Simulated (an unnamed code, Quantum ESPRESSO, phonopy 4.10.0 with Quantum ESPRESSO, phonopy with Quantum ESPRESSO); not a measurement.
# NaAl (Pm-3m): converging finite-displacement phonons

Aim: how the phonons of NaAl (Pm-3m) from displaced cells move with one setting.

Program: Quantum ESPRESSO 7.5. Level of theory: DFT PBE, scalar-relativistic, plane waves, SSSP efficiency pseudopotentials (first level). Results are calculated unless marked as measured.

The structure was built from a prototype and need not be the compound's stable phase.

**1. Set-up**

Symmetry: Pm-3m, No. 221, cubic system. The conventional cell has a = 3.704 Å, b = 3.704 Å, c = 3.704 Å, α = 90.00°, β = 90.00°, γ = 90.00°. Nearest to Al lie 8 Na at 3.21 Å. Nearest to Na lie 8 Al at 3.21 Å. Farther neighbours are not listed.

**2. A probe with smearing**

A cheap run with smearing and empty bands tells whether the crystal has a gap, which sets the smearing width and the k meshes later on.

This step: DFT PBE, scalar-relativistic, plane waves, PAW; PAW set soft_1 (unnamed code).

Input file input.yaml:

```yaml
crystal:
  lattice:
    - [3.70418324, 0.0, 0.0]
    - [0.0, 3.70418324, 0.0]
    - [0.0, 0.0, 3.70418324]
  atoms:
    - { symbol: Al, position: [0.0, 0.0, 0.0] }
    - { symbol: Na, position: [0.5, 0.5, 0.5] }
kpoints:
  mp_grid: { grid: [6, 6, 6] }
hamiltonian:
  xc: pbe
  pseudopotentials: { kind: paw, paw: { folder: soft_1 } }
scf:
  occupations: { method: gaussian, width: 0.1 }
output:
  forces: true
  stress: true
  eigenvalues: true
```

Launch:

```console
> dft run input.yaml --threads 4 --pin off --max-ram 9216MiB --backend cpu --events-out ev --progress --plain --runs-dir out
```

Numbers of over 12 decimals in the logs are rounded to 6 here.

The log of the run:

```text
Engine: dft, aarch64-unknown-linux-gnu
Pseudopotentials: kind: paw
Pseudopotential: Al, paw, valence charge 3, recommended cutoff 420 eV (normal), soft_1/Al.paw
Pseudopotential: Na, paw, valence charge 9, recommended cutoff 420 eV (normal), soft_1/Na.paw
Functional definition: PBE
  parameter kappa = 0.804
  parameter beta = 0.066725
  exchange = pbe_x(kappa = kappa, mu = beta*pi^2/3)
  correlation = pbe_c(beta = beta)
Crystal: 2 atoms, lattice volume = 50.825 Å³
Basis set: ecut = 420 eV, 1021 PW (Γ), exchange–correlation on 50×50×50 points (8 copies of the dense FFT grid, shifted against one another)
Bands: 10, of which v1, the nominal top of the filled ones, is band 6 counted from 1 (5 counted from 0)
Symmetry: 48 space group operations
Space group: Pm-3m (ITA 221), of the structure as read, at distance tolerance 3.7e-5 Å
k-points: 20 of 216
Non-local potential: Al, projectors of the file, l = 0: 2, l = 1: 2, l = 2: 1
[...]
E_smearing   = -0.008045  (= −TS)
  E_closure    = -0.000000  (closes the sum)
  Σ components = -2023.233627   (vs F -2023.233627, Δ=0.00e0)
--- Forces (eV/Å), atoms counted from 1 ---
  atom   1  Al    -0.00000000     0.00000000     0.00000000
  atom   2  Na     0.00000000    -0.00000000     0.00000000
  max |Σ_I F_I| component: 6.50e-29 eV/Å
--- Stress (GPa, compression-positive) ---
       -1.638810       0.000000       0.000000
        0.000000      -1.638810       0.000000
        0.000000      -0.000000      -1.638810
  P = ⅓ Tr σ = -1.6388 GPa (-16.388 kbar)
--- Band table (eV; the first three rows and the last of 20) ---
  k-point 0: bands = ["-48.5340", "-20.4530", "-20.4530", "-20.4530", "-3.2105", "6.7228", "6.7228", "6.7228", "7.9922", "7.9922"]
  k-point 1: bands = ["-48.5338", "-20.4593", "-20.4524", "-20.4524", "-2.9316", "4.4277", "6.9233", "6.9233", "8.2745", "9.3937"]
  k-point 2: bands = ["-48.5335", "-20.4717", "-20.4513", "-20.4513", "-2.1544", "2.0416", "7.4402", "7.4402", "9.0811", "10.3599"]
  k-point 19: bands = ["-48.5318", "-20.4711", "-20.4711", "-20.4711", "2.0655", "3.7145", "3.7145", "3.7145", "6.6192", "6.6192"]
[key lines of the parts left out:]
SCF converged after 6 iterations
Free energy (F): -2023.233627 eV
Fermi energy:    3.316077 eV
```

The job ended after 0.29 s (4 threads of Arm Neoverse V2, shared host; peak memory 0.26 GiB).

Worked out from the results:

- pressure: -1.639 GPa
- volume per atom: 25.41 Å³
- gap on the k-mesh: 0 eV

No gap opens on this mesh, so smearing is kept; the start stands at -1.6 GPa.

**3. Relaxing the cell, Quantum ESPRESSO PBE**

A level has its own equilibrium cell, which is sought here. Plane waves with SSSP efficiency potentials: the basis doesn't move with the atoms and converges with the cutoff.

This step: DFT PBE, scalar-relativistic, plane waves, SSSP efficiency pseudopotentials (Quantum ESPRESSO 7.5).

Input file relax.py:

```python
import os
import numpy as np
from ase.io import read, write
from ase.calculators.espresso import Espresso, EspressoProfile
from ase.constraints import FixSymmetry
from ase.optimize import BFGS
from ase.filters import FrechetCellFilter

def calculator(label):
    return Espresso(profile=EspressoProfile(command='mpirun -n 4 pw.x -nk 4', pseudo_dir=os.path.abspath('pseudo')), directory=label,
                    pseudopotentials={'Al': 'Al.upf', 'Na': 'Na.upf'}, kpts=(12, 12, 12),
                    input_data=dict(ecutwfc=81.0, ecutrho=648.0, occupations='smearing', smearing='fd', degauss=0.00735, conv_thr=1e-10,
                                    mixing_beta=0.7, electron_maxstep=200, tprnfor=True, tstress=True, disk_io='none'))

atoms = read('POSCAR')
atoms.set_constraint(FixSymmetry(atoms, symprec=1e-3))
atoms.calc = calculator('relax')
opt = BFGS(FrechetCellFilter(atoms), trajectory='relax.traj')
if not opt.run(fmax=0.002, steps=80):
    raise RuntimeError('relaxation not converged')
print('cell', atoms.cell.cellpar().round(4), 'volume per atom', round(atoms.get_volume() / len(atoms), 4))
```

Input file POSCAR:

```
Al Na
 1.0000000000000000
     3.7041832399999999    0.0000000000000000    0.0000000000000000
     0.0000000000000000    3.7041832399999999    0.0000000000000000
     0.0000000000000000    0.0000000000000000    3.7041832399999999
 Al  Na 
   1   1
Direct
  0.0000000000000000  0.0000000000000000  0.0000000000000000
  0.5000000000000000  0.5000000000000000  0.5000000000000000
```

Launch:

```console
> python relax.py
```

The log of the run:

```text
[clock times left out]
Step          Energy          fmax
BFGS:    0    -1834.029475        0.233210
BFGS:    1    -1834.031721        0.218257
BFGS:    2    -1834.046367        0.022554
BFGS:    3    -1834.046522        0.001847
cell [ 3.6174  3.6174  3.6174 90.     90.     90.    ] volume per atom 23.6682
```

Step by step:

```tsv
step	energy less that of the first step (eV)	volume (Å³)
1	0.0000	50.82
2	-0.0022	50.57
3	-0.0169	47.01
4	-0.0170	47.34
```

```tsv
conventional cell, symmetrised	before	after	change
a (Å)	3.704	3.617	-2.3 %
b (Å)	3.704	3.617	-2.3 %
c (Å)	3.704	3.617	-2.3 %
volume (Å³/atom)	25.41	23.67	-6.9 %
```

The relaxed structure:

```xyz
2
Lattice="3.6174 0.0000 0.0000 0.0000 3.6174 0.0000 0.0000 0.0000 3.6174" Properties=species:S:1:pos:R:3 pbc="T T T"
Al    0.0000    0.0000    0.0000
Na    1.8087    1.8087    1.8087
```

Numbers from this step:

```yaml
volume_per_atom: 23.67 Å³
```

The cutoff is raised for this step, since the stress converges more slowly than the forces and a low one would shrink the cell.

**4. Forces on displaced atoms, shift 0.02 Å**

At the zone centre all cells move alike, so single atoms of the unit cell are moved, by 0.02 Å along the few directions that symmetry leaves unlike.

Input file forces.py:

```python
import os
import numpy as np
from ase.io import read, write
from ase.calculators.espresso import Espresso, EspressoProfile
from glob import glob

def calculator(label):
    return Espresso(profile=EspressoProfile(command='mpirun -n 4 pw.x -nk 4', pseudo_dir=os.path.abspath('pseudo')), directory=label,
                    pseudopotentials={'Al': 'Al.upf', 'Na': 'Na.upf'}, kpts=(12, 12, 12),
                    input_data=dict(ecutwfc=60.0, ecutrho=480.0, occupations='smearing', smearing='fd', degauss=0.00735, conv_thr=1e-10,
                                    mixing_beta=0.7, electron_maxstep=200, tprnfor=True, tstress=False, disk_io='none'))

forces = []
for name in sorted(glob('POSCAR-*')):
    atoms = read(name, format='vasp')
    atoms.calc = calculator(name.replace('POSCAR', 'disp'))
    forces.append(atoms.get_forces())
    print(name, 'energy', round(atoms.get_potential_energy(), 6), 'eV  largest force', round(float(abs(forces[-1]).max()), 5), 'eV/A', flush=True)
np.save('forces.npy', np.array(forces))
```

Input file POSCAR:

```
Al Na
 1.0000000000000000
     3.6174168000000000    0.0000000000000000    0.0000000000000000
     0.0000000000000000    3.6174168000000000    0.0000000000000000
     0.0000000000000000    0.0000000000000000    3.6174168000000000
 Al  Na 
   1   1
Direct
  0.0000000000000000  0.0000000000000000  0.0000000000000000
  0.5000000000000000  0.5000000000000000  0.5000000000000000
```

Input file displace.py:

```python
import phonopy
from phonopy.interface.calculator import read_crystal_structure, write_supercells_with_displacements

cell, info = read_crystal_structure('POSCAR', interface_mode='vasp')
ph = phonopy.Phonopy(cell, supercell_matrix=[1, 1, 1], primitive_matrix='P')
ph.generate_displacements(distance=0.02)
write_supercells_with_displacements('vasp', ph.supercell, ph.supercells_with_displacements)
ph.save('phonopy_disp.yaml')
print(len(ph.supercells_with_displacements), 'displaced supercells of', len(ph.supercell), 'atoms')
```

Launch:

```console
> python displace.py
> python forces.py
```

The log of the run:

```text
POSCAR-001 energy -1834.043532 eV  largest force 0.04213 eV/A
POSCAR-002 energy -1834.043532 eV  largest force 0.04213 eV/A
```

The largest force component is 0.042 eV/Å. The forces are taken at 60 Ry, well under the cutoff of the relaxation, so they carry a larger basis error.

**5. Force constants by phonopy, shift 0.02 Å**

Forces over shifts give the constants, symmetry fills in the rest, and the drift of the forces is removed so that the acoustic modes vanish at Γ.

Input file phonons.py:

```python
import numpy as np
import phonopy

ph = phonopy.load('phonopy_disp.yaml', produce_fc=False, is_nac=False)
f = np.load('forces.npy')
ph.forces = f - f.mean(axis=1, keepdims=True)
ph.produce_force_constants()
ph.symmetrize_force_constants()
ph.run_qpoints([[0, 0, 0]])
print('THz', np.round(ph.qpoints.frequencies[0], 3))
ph.set_irreps([0, 0, 0], degeneracy_tolerance=0.05)
ph.show_irreps()
```

Launch:

```console
> python phonons.py
```

The log of the run:

```text
THz [-0.    0.    0.    6.44  6.44  6.44]

-------------------------------
  Irreducible representations
-------------------------------
q-point: [0. 0. 0.]
Point group: m-3m
Point group at q-point: m-3m

Original rotation matrices:

     1         2         3         4         5         6
 --------  --------  --------  --------  --------  --------
  1  0  0  -1  0  0   0 -1  0   0  1  0  -1  0  0   1  0  0
  0  1  0   0 -1  0   1  0  0  -1  0  0   0 -1  0   0  1  0
  0  0  1   0  0 -1   0  0  1   0  0 -1   0  0  1   0  0 -1

     7         8         9        10        11        12
 --------  --------  --------  --------  --------  --------
  0  1  0   0 -1  0   1  0  0  -1  0  0   0 -1  0   0  1  0
 -1  0  0   1  0  0   0 -1  0   0  1  0  -1  0  0   1  0  0
  0  0  1   0  0 -1   0  0 -1   0  0  1   0  0 -1   0  0  1

    13        14        15        16        17        18
 --------  --------  --------  --------  --------  --------
 -1  0  0   1  0  0   0  1  0   0 -1  0   0  0  1   0  0 -1
  0  1  0   0 -1  0   1  0  0  -1  0  0   1  0  0  -1  0  0
  0  0 -1   0  0  1   0  0 -1   0  0  1   0  1  0   0 -1  0

    19        20        21        22        23        24
 --------  --------  --------  --------  --------  --------
  0  0  1   0  0 -1   0  0  1   0  0 -1   0  0  1   0  0 -1
  0 -1  0   0  1  0  -1  0  0   1  0  0   0  1  0   0 -1  0
  1  0  0  -1  0  0   0 -1  0   0  1  0  -1  0  0   1  0  0

    25        26        27        28        29        30
 --------  --------  --------  --------  --------  --------
  0  0 -1   0  0  1   0  0 -1   0  0  1   0  0 -1   0  0  1
  1  0  0  -1  0  0   0 -1  0   0  1  0  -1  0  0   1  0  0
  0 -1  0   0  1  0  -1  0  0   1  0  0   0  1  0   0 -1  0

    31        32        33        34        35        36
 --------  --------  --------  --------  --------  --------
  0  0 -1   0  0  1   0  1  0   0 -1  0   1  0  0  -1  0  0
[...]
37        38        39        40        41        42
 --------  --------  --------  --------  --------  --------
[...]
43        44        45        46        47        48
 --------  --------  --------  --------  --------  --------
[...]
Transformation matrix:

 1.000  0.000  0.000
 0.000  1.000  0.000
 0.000  0.000  1.000

Rotation matrices after transformation matrix:

     E         i        C4        S4       C4^2       sgh
 --------  --------  --------  --------  --------  --------
[...]
C4        S4       C4^2       sgh       C2        sgd
 --------  --------  --------  --------  --------  --------
[...]
C4^2       sgh       C2        sgd       C3        S6
 --------  --------  --------  --------  --------  --------
[...]
C2        sgd       C3        S6        C4        S4
 --------  --------  --------  --------  --------  --------
[...]
C3        S6        C2        sgd       C3        S6
 --------  --------  --------  --------  --------  --------
[...]
C4        S4        C3        S6        C4        S4
 --------  --------  --------  --------  --------  --------
[...]
0  1  0   0 -1  0   0  0  1   0  0 -1   0  0  1   0  0 -1
  1  0  0  -1  0  0   1  0  0  -1  0  0   0 -1  0   0  1  0

    C3        S6        C2        sgd       C3        S6
 --------  --------  --------  --------  --------  --------
  0 -1  0   0  1  0  -1  0  0   1  0  0   0 -1  0   0  1  0
  0  0  1   0  0 -1   0  0  1   0  0 -1   0  0 -1   0  0  1
 -1  0  0   1  0  0   0  1  0   0 -1  0   1  0  0  -1  0  0

    C2        sgd       C3        S6        C4        S4
 --------  --------  --------  --------  --------  --------
 -1  0  0   1  0  0   0  1  0   0 -1  0   1  0  0  -1  0  0
  0  0 -1   0  0  1   0  0 -1   0  0  1   0  0 -1   0  0  1
  0 -1  0   0  1  0  -1  0  0   1  0  0   0  1  0   0 -1  0

Character table:

  1 (   0.000): T1u
    ( 3,   0.0) ( 3, 180.0) ( 1,   0.0) ( 1, 180.0) ( 1, 180.0) ( 1,   0.0)
    ( 1,   0.0) ( 1, 180.0) ( 1, 180.0) ( 1,   0.0) ( 1, 180.0) ( 1,   0.0)
    ( 1, 180.0) ( 1,   0.0) ( 1, 180.0) ( 1,   0.0) ( 0,   0.0) ( 0,   0.0)
    ( 1, 180.0) ( 1,   0.0) ( 0,   0.0) ( 0,   0.0) ( 1,   0.0) ( 1, 180.0)
    ( 0,   0.0) ( 0,   0.0) ( 1, 180.0) ( 1,   0.0) ( 0,   0.0) ( 0,   0.0)
    ( 1,   0.0) ( 1, 180.0) ( 0,   0.0) ( 0,   0.0) ( 1,   0.0) ( 1, 180.0)
    ( 0,   0.0) ( 0,   0.0) ( 1, 180.0) ( 1,   0.0) ( 0,   0.0) ( 0,   0.0)
    ( 1, 180.0) ( 1,   0.0) ( 0,   0.0) ( 0,   0.0) ( 1,   0.0) ( 1, 180.0)

  4 (   6.440): T1u
    ( 3,   0.0) ( 3, 180.0) ( 1,   0.0) ( 1, 180.0) ( 1, 180.0) ( 1,   0.0)
    ( 1,   0.0) ( 1, 180.0) ( 1, 180.0) ( 1,   0.0) ( 1, 180.0) ( 1,   0.0)
    ( 1, 180.0) ( 1,   0.0) ( 1, 180.0) ( 1,   0.0) ( 0,   0.0) ( 0,   0.0)
    ( 1, 180.0) ( 1,   0.0) ( 0,   0.0) ( 0,   0.0) ( 1,   0.0) ( 1, 180.0)
    ( 0,   0.0) ( 0,   0.0) ( 1, 180.0) ( 1,   0.0) ( 0,   0.0) ( 0,   0.0)
    ( 1,   0.0) ( 1, 180.0) ( 0,   0.0) ( 0,   0.0) ( 1,   0.0) ( 1, 180.0)
    ( 0,   0.0) ( 0,   0.0) ( 1, 180.0) ( 1,   0.0) ( 0,   0.0) ( 0,   0.0)
    ( 1, 180.0) ( 1,   0.0) ( 0,   0.0) ( 0,   0.0) ( 1,   0.0) ( 1, 180.0)
```

Worked out from the results:

```
highest optical zone-centre mode (no LO-TO term) : 214.8 cm⁻¹
lowest optical zone-centre mode                  : 214.8 cm⁻¹
```

No LO-TO term; unit eigenvectors of the mass-weighted matrix. Modes at Γ, with each element's share of the kinetic energy:

```tsv
mode	frequency (cm⁻¹)	symmetry	Al %	Na %
1	0.0	T1u	54	46
2	0.0	T1u	54	46
3	0.0	T1u	54	46
4	214.8	T1u	46	54
5	214.8	T1u	46	54
6	214.8	T1u	46	54
```

Displacements in mode 6 (214.8 cm⁻¹), the largest set to 1:
```
Al1  0.00 -0.85 -0.60
Na2  0.00  1.00  0.71
```

The lowest optical mode at Γ lies at 215 cm⁻¹.

**6. Displaced cells, shift 0.001 Å**

A small shift can drown in the noise of the forces and a large one picks up anharmonic terms, so the shift is scanned.

forces.py is that of step 4.

POSCAR is that of step 4.

Edit displace.py of step 4 so:

```diff
@@ -5,3 +5,3 @@
 ph = phonopy.Phonopy(cell, supercell_matrix=[1, 1, 1], primitive_matrix='P')
-ph.generate_displacements(distance=0.02)
+ph.generate_displacements(distance=0.001)
 write_supercells_with_displacements('vasp', ph.supercell, ph.supercells_with_displacements)
```

Launch:

```console
> python displace.py
> python forces.py
```

The log of the run:

```text
POSCAR-001 energy -1834.043952 eV  largest force 0.00211 eV/A
POSCAR-002 energy -1834.043952 eV  largest force 0.00211 eV/A
```

The largest force component is 0.0021 eV/Å; forces this small want a tight SCF.

**7. From forces to phonons, shift 0.001 Å**

phonons.py is that of step 5.

Launch:

```console
> python phonons.py
```

The log of the run:

```text
THz [0.   0.   0.   6.44 6.44 6.44]

-------------------------------
  Irreducible representations
-------------------------------
q-point: [0. 0. 0.]
Point group: m-3m
Point group at q-point: m-3m

Original rotation matrices:

     1         2         3         4         5         6
 --------  --------  --------  --------  --------  --------
  1  0  0  -1  0  0   0 -1  0   0  1  0  -1  0  0   1  0  0
  0  1  0   0 -1  0   1  0  0  -1  0  0   0 -1  0   0  1  0
  0  0  1   0  0 -1   0  0  1   0  0 -1   0  0  1   0  0 -1

     7         8         9        10        11        12
 --------  --------  --------  --------  --------  --------
[...]
13        14        15        16        17        18
 --------  --------  --------  --------  --------  --------
[...]
37        38        39        40        41        42
[...]
43        44        45        46        47        48
[...]
Transformation matrix:

 1.000  0.000  0.000
 0.000  1.000  0.000
 0.000  0.000  1.000

Rotation matrices after transformation matrix:

[...]
C4        S4       C4^2       sgh       C2        sgd
[...]
C4^2       sgh       C2        sgd       C3        S6
[...]
C2        sgd       C3        S6        C4        S4
[...]
C3        S6        C2        sgd       C3        S6
[...]
C4        S4        C3        S6        C4        S4
[...]
C3        S6        C2        sgd       C3        S6
 --------  --------  --------  --------  --------  --------
[...]
C2        sgd       C3        S6        C4        S4
 --------  --------  --------  --------  --------  --------
[...]
0  0 -1   0  0  1   0  0 -1   0  0  1   0  0 -1   0  0  1
  0 -1  0   0  1  0  -1  0  0   1  0  0   0  1  0   0 -1  0

Character table:

  1 (   0.000): T1u
    ( 3,   0.0) ( 3, 180.0) ( 1,   0.0) ( 1, 180.0) ( 1, 180.0) ( 1,   0.0)
    ( 1,   0.0) ( 1, 180.0) ( 1, 180.0) ( 1,   0.0) ( 1, 180.0) ( 1,   0.0)
    ( 1, 180.0) ( 1,   0.0) ( 1, 180.0) ( 1,   0.0) ( 0,   0.0) ( 0,   0.0)
[...]
4 (   6.440): T1u
[...]
( 0,   0.0) ( 0,   0.0) ( 1, 180.0) ( 1,   0.0) ( 0,   0.0) ( 0,   0.0)
    ( 1, 180.0) ( 1,   0.0) ( 0,   0.0) ( 0,   0.0) ( 1,   0.0) ( 1, 180.0)
```

The highest optical mode goes from 214.8 cm⁻¹ in the first run to 214.8 cm⁻¹ in the same cell.

**8. The two compared: Quantum ESPRESSO PBE SSSP efficiency 60 (own cell), shift 0.02 A and Quantum ESPRESSO PBE SSSP efficiency 60, shift 0.001 A**

Modes are matched by rank at each shared wavevector, so modes of unlike symmetry can be paired where their order differs.

Worked out from the results:

| Quantity | Value |
| --- | --- |
| root-mean-square difference | 0.01 cm⁻¹ |
| largest difference | 0.01 cm⁻¹ |

Mode numbers are those of the first run; the acoustic modes at Γ are left out. Frequencies side by side, by row:

```tsv
q (reciprocal lattice)	mode	Quantum ESPRESSO PBE SSSP efficiency 60 (own cell), shift 0.02 A (cm⁻¹)	Quantum ESPRESSO PBE SSSP efficiency 60, shift 0.001 A (cm⁻¹)
0 0 0	4	214.8	214.8
0 0 0	5	214.8	214.8
0 0 0	6	214.8	214.8
```

The largest difference on the solved modes is 0.01 cm⁻¹, 0.0047 % of the first level's highest frequency.

**9. Displaced cells, shift 0.005 Å**

forces.py is that of step 6.

POSCAR is that of step 6.

Edit displace.py of step 6 so:

```diff
@@ -5,3 +5,3 @@
 ph = phonopy.Phonopy(cell, supercell_matrix=[1, 1, 1], primitive_matrix='P')
-ph.generate_displacements(distance=0.001)
+ph.generate_displacements(distance=0.005)
 write_supercells_with_displacements('vasp', ph.supercell, ph.supercells_with_displacements)
```

Launch:

```console
> python displace.py
> python forces.py
```

The log of the run:

```text
POSCAR-001 energy -1834.043927 eV  largest force 0.01053 eV/A
POSCAR-002 energy -1834.043927 eV  largest force 0.01053 eV/A
```

The largest force component is 0.011 eV/Å.

(Part 1 of 2 ends here.)

[Host names and launcher messages were left out of these logs when they were recorded.]

[Logs are printed without paths, hosts, clocks, repeated set-up lines and the standing remarks that a program may print on its own settings, such as how far it seeks lower states.]

[Hosts, paths, dates, database ids (printed as entryN), source tags and the programs' standing remarks are cut or masked in the printed files.]
